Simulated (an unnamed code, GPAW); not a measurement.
**CN/Ni(111): converging a work function**

Aim: the settings at which the work function of CN/Ni(111) stops moving.

Method: unnamed-code plane waves; slab in vacuum with a dipole correction, relaxation, in the first sound run; inputs show where later runs differ, in GPAW 26.7.0 and the unnamed code.

This is a report of a sequence of runs, with most program output left out.

## (1) The structure

The cell holds 6 atoms: 4 Ni, 1 C and 1 N. Cell: a = 2.489 Å, b = 2.489 Å, c = 25.277 Å, α = 90.0°, β = 90.0°, γ = 60.0°. Vacuum lies along c.

Coordinates:

```
Ni C N
1.0
     2.48902    0.00000    0.00000
     1.24451    2.15555    0.00000
     0.00000    0.00000   25.27682
Ni C N
4 1 1
Cartesian
  0.0000 0.0000 8.0000
  1.2445 0.7185 10.0323
  2.4890 1.4370 12.0645
  0.0000 0.0000 14.0968
  0.0000 0.0000 16.0968
  0.0000 0.0000 17.2768
```

## (2) Relaxation

The atoms are relaxed first, since the surface dipole, and with it the work function, follows the positions of the outer layers. The lowest 3 atoms are held at bulk positions and keep their forces.

input.yaml reads:

```yaml
crystal:
  lattice:
    - [2.4890158698, 0.0, 0.0]
    - [1.2445079349, 2.1555509736, 0.0]
    - [0.0, 0.0, 25.2768188426]
  atoms:
    - { symbol: Ni, position: [0.0, 0.0, 0.316495523], spin: 0.7 }
    - { symbol: Ni, position: [0.3333333333, 0.3333333333, 0.3968961842], spin: 0.7 }
    - { symbol: Ni, position: [0.6666666667, 0.6666666667, 0.4772968454], spin: 0.7 }
    - { symbol: Ni, position: [0.0, 0.0, 0.5576975066], spin: 0.7 }
    - { symbol: C, position: [0.0, 0.0, 0.6368213873] }
    - { symbol: "N", position: [0.0, 0.0, 0.683504477] }
magnetization:
  spin_polarized: true
kpoints:
  mp_grid: { grid: [14, 14, 1] }
hamiltonian:
  xc: pbe
scf:
  occupations: { method: fermi_dirac, width: 0.1 }
efield:
  axis: 3
  dipole_correction: true
  ramp_width: 0.05
relax:
  f_tol: 0.02
  max_steps: 60
  constraints: [{ sites: [0, 1, 2] }]
output:
  write_potential: true
  write_density: true
  volumetric_format: npy
```

Started as:

```
> dft run input.yaml --threads 2 --pin off --max-ram 4096MiB --backend cpu --events-out ev --progress --plain --runs-dir out
```

Wall time 2.2 min (2 threads of AMD EPYC 7R32 (Zen 2), shared host); peak memory 0.7 GiB; 4.2 min of CPU time.

The steps of the relaxation:

```csv
step,energy less that of the first step (eV),largest force component (eV/Å)
1,0.0000,2.4688
2,-0.1373,1.5125
3,-0.1666,1.4257
4,-0.2231,0.2972
5,-0.2249,0.0888
6,-0.2249,0.0005
7,-0.2249,0.0003
```

Forces are held to the 6 operations that the run works with; a distortion that breaks them can't arise in this run.

The atoms that moved most (Å):

```csv
atom,dx,dy,dz,length
C5,0.000,0.000,-0.177,0.177
N6,0.000,0.000,-0.164,0.164
Ni4,0.000,0.000,0.028,0.028
```

The relaxed structure:

```xyz
6
Lattice="2.4890 0.0000 0.0000 1.2445 2.1556 0.0000 0.0000 0.0000 25.2768" Properties=species:S:1:pos:R:3
Ni    0.0000    0.0000    8.0000
Ni    1.2445    0.7185   10.0323
Ni    2.4890    1.4370   12.0645
Ni    0.0000    0.0000   14.1246
C     0.0000    0.0000   15.9201
N     0.0000    0.0000   17.1124
```

This step gave:

- free energy: -23989.4334 eV
- smearing term TS: 0.2450 eV
- magnetization: 1.843 μB
- absolute magnetization: 2.144 μB
- site moments: 0.7238, 0.7051, 0.4603, 0.08035, -0.001907, -7.78e-4 μB
- symmetry operations: 6
- upper work function: 8.711 eV
- lower work function: 5.084 eV
- dipole along the normal: -0.1075 e·Å
- dipole field: -0.1435 V/Å
- vacuum level above: 11.38 eV
- vacuum level below: 7.750 eV

The electrostatic potential energy of an electron (with the applied field's), less the Fermi level, planar mean oscillates, so the rows of the table below give means over windows of 1 Å about each position, cut where the curve ends. Its maxima inside the range that stand out by 2 % of the span (Å: eV): 9.0: -0.250, 11.1: -0.332, 13.1: -0.211, 15.2: 0.326, 16.6: -2.51, 22.0: 8.71. Its minima: 8.0: -20.7, 10.0: -20.6, 12.1: -20.7, 14.2: -20.6, 15.9: -12.2, 17.1: -9.22.

Table of electrostatic potential energy of an electron (with the applied field's), less the Fermi level, planar mean by z; means over each step:

z (Å), electrostatic potential energy of an electron (with the applied field's), less the Fermi level, planar mean (eV) and a bar from the least value:
```
        0        6.2 ###########################
        1        5.1 ##########################
        2        5.1 ##########################
        3        5.1 ##########################
        4        5.1 ##########################
        5        5.1 ##########################
        6        4.7 #########################
        7       -0.2 ####################
        8      -16.7 
        9       -3.8 ###############
       10      -16.9 
       11       -3.9 ###############
       12      -16.7 
       13       -3.8 ###############
       14      -16.4 
       15       -4.0 ###############
       16       -8.3 ##########
       17       -6.1 #############
       18        5.9 ###########################
       19        8.7 ##############################
       20        8.7 ##############################
       21        8.7 ##############################
       22        8.7 ##############################
       23        8.7 ##############################
       24        8.7 ##############################
       25        8.2 #############################
```

Table of valence density, planar mean by z:

```csv
z (Å),density (e/Å³),rho spin (e/Å³)
4.0,5.5e-5,-6.5e-6
4.5,1.9e-4,-2.6e-5
5.0,7.2e-4,-6.7e-5
5.5,0.00265,-1.7e-4
6.0,0.00975,-4.4e-4
6.5,0.0358,-7.3e-4
7.0,0.135,0.00166
7.5,1.02,0.0334
8.0,4.52,0.214
8.5,1.05,0.0323
9.0,0.291,-0.00699
9.5,0.898,0.0252
10.0,4.41,0.198
10.5,1.19,0.0393
11.0,0.296,-0.00465
11.5,0.761,0.0116
12.0,4.26,0.125
12.5,1.34,0.0295
13.0,0.294,-0.00218
13.5,0.585,-0.00170
14.0,3.98,0.0208
14.5,1.78,0.00753
15.0,0.348,-9.1e-4
15.5,0.476,-0.00183
16.0,0.564,-2.4e-4
16.5,0.671,6.2e-5
17.0,0.825,6.4e-5
17.5,0.597,-6.8e-4
18.0,0.121,-1.7e-4
18.5,0.0179,-2.2e-5
19.0,0.00254,-3.8e-6
19.5,3.5e-4,-1.9e-6
```

Site moment by atom:

```csv
atom,site moment (μB)
Ni1,0.724
Ni2,0.705
Ni3,0.460
Ni4,0.080
C5,-0.002
N6,-0.001
```

The relaxation lowered the energy of the cell by 0.225 eV.

## (3) Plane waves, PBE

With the geometry fixed, the planar mean of the potential gives the vacuum level on each side.

This step: GPAW, PAW setups; slab in vacuum (GPAW 26.7.0).

run.py reads:

```python
import json
import numpy as np
from ase import Atoms
from gpaw import GPAW, PW

slab = Atoms(
    ['Ni', 'Ni', 'Ni', 'Ni', 'C', 'N'],
    positions=[
        [0.00000, 0.00000, 8.00000],
        [1.24451, 0.71852, 10.03227],
        [2.48902, 1.43703, 12.06455],
        [0.00000, 0.00000, 14.12463],
        [-0.00000, -0.00000, 15.92008],
        [0.00000, 0.00000, 17.11236]],
    cell=[[2.48902, 0.0, 0.0], [1.24451, 2.15555, 0.0], [0.0, 0.0, 25.27682]],
    pbc=[True, True, False],
    magmoms=[0.7, 0.7, 0.7, 0.7, 0.0, 0.0])

slab.calc = GPAW(mode=PW(500), xc='PBE', kpts={'size': (14, 14, 1), 'gamma': True},
                 occupations={'name': 'fermi-dirac', 'width': 0.1}, nbands='140%',
                 convergence={'density': 1e-05}, maxiter=200,
                 poissonsolver={'dipolelayer': 'xy'},
                 symmetry={'tolerance': 1e-3}, txt='slab.txt')
result = {}
energy = slab.get_potential_energy()
fermi = slab.calc.get_fermi_level()
v = slab.calc.get_electrostatic_potential().mean((0, 1)) - fermi
n = slab.calc.get_pseudo_density().mean((0, 1))
L = slab.cell[2, 2]
z = np.arange(len(v)) * L / len(v)
low, high = slab.positions[:, 2].min(), slab.positions[:, 2].max()
below, above = np.interp([low - 5.8, high + 5.8], z, v)
slopes = [np.interp(x, z, np.gradient(v, z)) for x in (low - 5.8, high + 5.8)]
eps = np.array([[slab.calc.get_eigenvalues(k, s) for k in range(len(slab.calc.get_ibz_k_points()))]
                for s in range(slab.calc.get_number_of_spins())]) - fermi
top, bottom = eps[eps < 0].max(), eps[eps > 0].min()
dipole = slab.get_dipole_moment()[2]
print(f'energy {energy:.4f} eV, Fermi level {fermi:.4f} eV, dipole {dipole:.5f} e A')
print(f'potential 5.8 A off the faces, from the Fermi level: lower {below:.4f} eV, upper {above:.4f} eV')
print(f'slope of the potential there: lower {slopes[0]:.5f}, upper {slopes[1]:.5f} eV/A')
print(f'nearest levels on the mesh: {top:.4f} and {bottom:.4f} eV')
print('magnetic moment', round(slab.get_magnetic_moment(), 3))
result.update(energy=energy, fermi=fermi, dipole=dipole, below=below, above=above, slopes=slopes, edges=[top, bottom],
              z=z.tolist(), v=v.tolist(), n=n.tolist(), positions=slab.positions.tolist(),
              forces=slab.get_forces(apply_constraint=False).tolist(), moments=slab.get_magnetic_moments().tolist())
json.dump(result, open('result.json', 'w'))
```

Started as:

```
> OMP_NUM_THREADS=1 OPENBLAS_NUM_THREADS=2 python run.py
```

Numbers from this step:

| Property | Result |
| --- | --- |
| dipole along the normal | -0.1045 e·Å |
| levels nearest the Fermi level on the mesh | -0.008334, 0.001148 eV from the Fermi level |
| upper work function | 8.651 eV |
| lower work function | 5.119 eV |
| site moments | 0.7292, 0.7097, 0.4652, 0.07745, -0.002768, -7.80e-4 μB |
| sum of the site moments | 1.978 μB |

The electrostatic potential energy of an electron (without an applied field's), less the Fermi level, planar mean oscillates, so the rows of the table below give means over windows of 1 Å about each position, cut where the curve ends. Its maxima inside the range that stand out by 2 % of the span (Å: eV): 9.0: -0.311, 11.0: -0.328, 13.1: -0.240, 15.2: 0.276, 16.6: -1.70, 24.0: 8.65. Its minima: 8.0: -18.7, 10.0: -18.9, 12.1: -18.8, 14.1: -18.9, 15.9: -15.9, 17.1: -15.4.

Electrostatic potential energy of an electron (without an applied field's), less the Fermi level, planar mean against z; means over each step:

z (Å), electrostatic potential energy of an electron (without an applied field's), less the Fermi level, planar mean (eV) and a bar from the least value:
```
        0        5.8 ##########################
        1        5.1 #########################
        2        5.1 #########################
        3        5.1 #########################
        4        5.1 #########################
        5        5.1 #########################
        6        4.8 #########################
        7        0.5 ###################
        8      -14.3 
        9       -2.7 ###############
       10      -14.4 
       11       -2.7 ###############
       12      -14.2 
       13       -2.7 ###############
       14      -14.0 #
       15       -2.9 ###############
       16       -9.4 #######
       17       -8.0 ########
       18        6.1 ###########################
       19        8.6 ##############################
       20        8.6 ##############################
       21        8.6 ##############################
       22        8.7 ##############################
       23        8.7 ##############################
       24        8.7 ##############################
       25        8.4 ##############################
```

The pseudo valence density, planar mean oscillates, so the rows of the table below give means over windows of 2.06 Å about each position, cut where the curve ends. Its maxima inside the range that stand out by 2 % of the span (Å: e/Å³): 8.1: 3.77, 10.1: 3.69, 12.0: 3.68, 14.0: 3.69, 16.9: 0.810. Its minima: 9.0: 0.295, 11.0: 0.293, 13.1: 0.279, 15.0: 0.348.

Table of pseudo valence density, planar mean by z; means over each step:

```csv
z (Å),"pseudo valence density, planar mean (e/Å³)"
3.09,1.4e-5
5.15,0.00292
7.21,1.11
9.27,1.48
11.33,1.48
13.39,1.45
15.45,0.618
17.51,0.469
19.57,0.00195
21.63,0
```

Force by atom:

```csv
atom,x (eV/Å),y (eV/Å),z (eV/Å),size
Ni1,0.000,0.000,0.074,0.074
Ni2,0.000,0.000,-0.126,0.126
Ni3,0.000,0.000,-0.002,0.002
Ni4,0.000,0.000,-0.078,0.078
C5,0.000,0.000,-0.136,0.136
N6,0.000,0.000,0.204,0.204
```

The potential is flat to 4.6e-4 eV/Å where it is read, so the vacuum is wide enough. The geometry is the other program's minimum; here the largest force on a free atom is 0.20 eV/Å.

## (4) Cutoff 200

The cutoff limits how sharply the smooth valence waves can vary, which tells mostly near the atoms.

Edit run.py of step 3 so:

```diff
@@ -18,3 +18,3 @@
 
-slab.calc = GPAW(mode=PW(500), xc='PBE', kpts={'size': (14, 14, 1), 'gamma': True},
+slab.calc = GPAW(mode=PW(200), xc='PBE', kpts={'size': (14, 14, 1), 'gamma': True},
                  occupations={'name': 'fermi-dirac', 'width': 0.1}, nbands='140%',
```

The run finished. A setting was moved off its sound value on purpose, so it serves as a test and not as the result.

The fault put into the input: a cutoff under that of the base run: the energy of the cell lies 18 eV from the base value, and the vacuum potential tilts (ecut = 200).

Side by side:

```csv
quantity,this run,sound run,difference
dipole along the normal (e·Å),-0.048522,-0.10453,0.0560
sum of the site moments (μB),1.9279,1.9779,-0.0500
```

One result that differs is the dipole along the normal, -0.0485 e·Å against -0.105 e·Å.

## (5) Cutoff 300

Edit run.py of step 4 so:

```diff
@@ -18,3 +18,3 @@
 
-slab.calc = GPAW(mode=PW(200), xc='PBE', kpts={'size': (14, 14, 1), 'gamma': True},
+slab.calc = GPAW(mode=PW(300), xc='PBE', kpts={'size': (14, 14, 1), 'gamma': True},
                  occupations={'name': 'fermi-dirac', 'width': 0.1}, nbands='140%',
```

The run finished. A setting was moved off its sound value on purpose, so it serves as a test and not as the result.

The fault put into the input: a cutoff under that of the base run: the energy of the cell lies 5.9 eV from the base value (ecut = 300).

Side by side:

```csv
quantity,this run,sound run,difference
dipole along the normal (e·Å),-0.085781,-0.10453,0.0188
upper work function (eV),7.9947,8.6506,-0.656
lower work function (eV),5.1563,5.1195,0.0368
sum of the site moments (μB),1.9807,1.9779,0.00276
```

The two runs differ clearly in the dipole along the normal: -0.0858 e·Å against -0.105 e·Å.

## (6) Cutoff 700: ecut = 700

Edit run.py of step 5 so:

```diff
@@ -18,3 +18,3 @@
 
-slab.calc = GPAW(mode=PW(300), xc='PBE', kpts={'size': (14, 14, 1), 'gamma': True},
+slab.calc = GPAW(mode=PW(700), xc='PBE', kpts={'size': (14, 14, 1), 'gamma': True},
                  occupations={'name': 'fermi-dirac', 'width': 0.1}, nbands='140%',
```

This step gave:

- dipole along the normal: -0.1065 e·Å
- levels nearest the Fermi level on the mesh: -0.008316, 0.001112 eV from the Fermi level
- upper work function: 8.717 eV
- lower work function: 5.118 eV
- site moments: 0.7291, 0.7097, 0.4652, 0.07752, -0.002769, -8.07e-4 μB

The electrostatic potential energy of an electron (without an applied field's), less the Fermi level, planar mean oscillates, so the rows of the table below give means over windows of 1 Å about each position, cut where the curve ends. Its maxima inside the range that stand out by 2 % of the span (Å: eV): 9.0: -0.296, 11.1: -0.329, 13.1: -0.246, 15.2: 0.276, 16.5: -1.65, 24.2: 8.72. Its minima: 8.0: -18.8, 10.0: -19.0, 12.1: -18.8, 14.1: -18.9, 15.9: -15.7, 17.1: -15.2.

Electrostatic potential energy of an electron (without an applied field's), less the Fermi level, planar mean against z; means over each step:

```csv
z (Å),"electrostatic potential energy of an electron (without an applied field's), less the Fermi level, planar mean (eV)"
0,5.80
1,5.12
2,5.12
3,5.12
4,5.12
5,5.09
6,4.78
7,0.536
8,-14.3
9,-2.69
10,-14.4
11,-2.72
12,-14.2
13,-2.67
14,-14.0
15,-2.90
16,-9.37
17,-7.86
18,6.18
19,8.66
20,8.72
21,8.72
22,8.72
23,8.72
24,8.72
25,8.41
```

The pseudo valence density, planar mean oscillates, so the rows of the table below give means over windows of 2.05 Å about each position, cut where the curve ends. Its maxima inside the range that stand out by 2 % of the span (Å: e/Å³): 8.1: 3.76, 10.1: 3.69, 12.0: 3.76, 14.1: 3.75, 16.9: 0.819. Its minima: 9.0: 0.294, 11.1: 0.293, 13.1: 0.279, 15.0: 0.342.

Table of pseudo valence density, planar mean by z; means over each step:

```csv
z (Å),"pseudo valence density, planar mean (e/Å³)"
3.07,1.3e-5
5.12,0.00271
7.17,1.06
9.22,1.48
11.28,1.48
13.32,1.44
15.37,0.681
17.42,0.496
19.47,0.00282
21.52,0
```

Force by atom:

```csv
atom,x (eV/Å),y (eV/Å),z (eV/Å),size
Ni1,0.000,0.000,0.075,0.075
Ni2,0.000,0.000,-0.126,0.126
Ni3,0.000,0.000,-0.001,0.001
Ni4,0.000,0.000,-0.076,0.076
C5,0.000,0.000,0.069,0.069
N6,0.000,0.000,0.053,0.053
```

The upper face's work function is 8.717 eV, against 8.651 eV in the first plane-wave PBE run at this geometry.

## (7) K mesh 5×5

The mesh in the plane samples the bands: a metal's Fermi level needs it dense, and band edges must lie on it.

Edit run.py of step 6 so:

```diff
@@ -18,3 +18,3 @@
 
-slab.calc = GPAW(mode=PW(700), xc='PBE', kpts={'size': (14, 14, 1), 'gamma': True},
+slab.calc = GPAW(mode=PW(500), xc='PBE', kpts={'size': (5, 5, 1), 'gamma': True},
                  occupations={'name': 'fermi-dirac', 'width': 0.1}, nbands='140%',
```

The run finished with changed settings (kpts = [5, 5]); it serves as a test.

The two runs compared:

```csv
quantity,this run,sound run,difference
dipole along the normal (e·Å),-0.099833,-0.10453,0.00470
upper work function (eV),8.5974,8.6506,-0.0532
lower work function (eV),5.2251,5.1195,0.106
sum of the site moments (μB),2.7332,1.9779,0.755
```

One result that differs is the sum of the site moments, 2.73 μB against 1.98 μB.

## (8) K mesh 8×8

Edit run.py of step 7 so:

```diff
@@ -18,3 +18,3 @@
 
-slab.calc = GPAW(mode=PW(500), xc='PBE', kpts={'size': (5, 5, 1), 'gamma': True},
+slab.calc = GPAW(mode=PW(500), xc='PBE', kpts={'size': (8, 8, 1), 'gamma': True},
                  occupations={'name': 'fermi-dirac', 'width': 0.1}, nbands='140%',
```

The run finished with changed settings (kpts = [8, 8]); it serves as a test.

Side by side:

```csv
quantity,this run,sound run,difference
dipole along the normal (e·Å),-0.10382,-0.10453,7.2e-4
upper work function (eV),8.6728,8.6506,0.0222
lower work function (eV),5.1659,5.1195,0.0464
sum of the site moments (μB),2.2820,1.9779,0.304
```

The two runs differ clearly in the sum of the site moments: 2.28 μB against 1.98 μB.

## (9) K mesh 21×21: kpts = [21, 21]

Edit run.py of step 8 so:

```diff
@@ -18,3 +18,3 @@
 
-slab.calc = GPAW(mode=PW(500), xc='PBE', kpts={'size': (8, 8, 1), 'gamma': True},
+slab.calc = GPAW(mode=PW(500), xc='PBE', kpts={'size': (21, 21, 1), 'gamma': True},
                  occupations={'name': 'fermi-dirac', 'width': 0.1}, nbands='140%',
```

This step gave:

* dipole along the normal: -0.1045 e·Å
* levels nearest the Fermi level on the mesh: -0.004563, 4.33e-4 eV from the Fermi level
* upper work function: 8.646 eV
* lower work function: 5.115 eV
* site moments: 0.7309, 0.7125, 0.4799, 0.08070, -0.002850, -7.30e-4 μB
* sum of the site moments: 2.000 μB

The upper face's work function is 8.646 eV, against 8.651 eV in the first plane-wave PBE run at this geometry.

[end of part 1 of 2]

[Logs are printed without paths, hosts, clocks, repeated set-up lines and the standing remarks that a program may print on its own settings, such as how far it seeks lower states.]

[Hosts, paths, dates, database ids (printed as entryN), source tags and the programs' standing remarks are cut or masked in the printed files.]
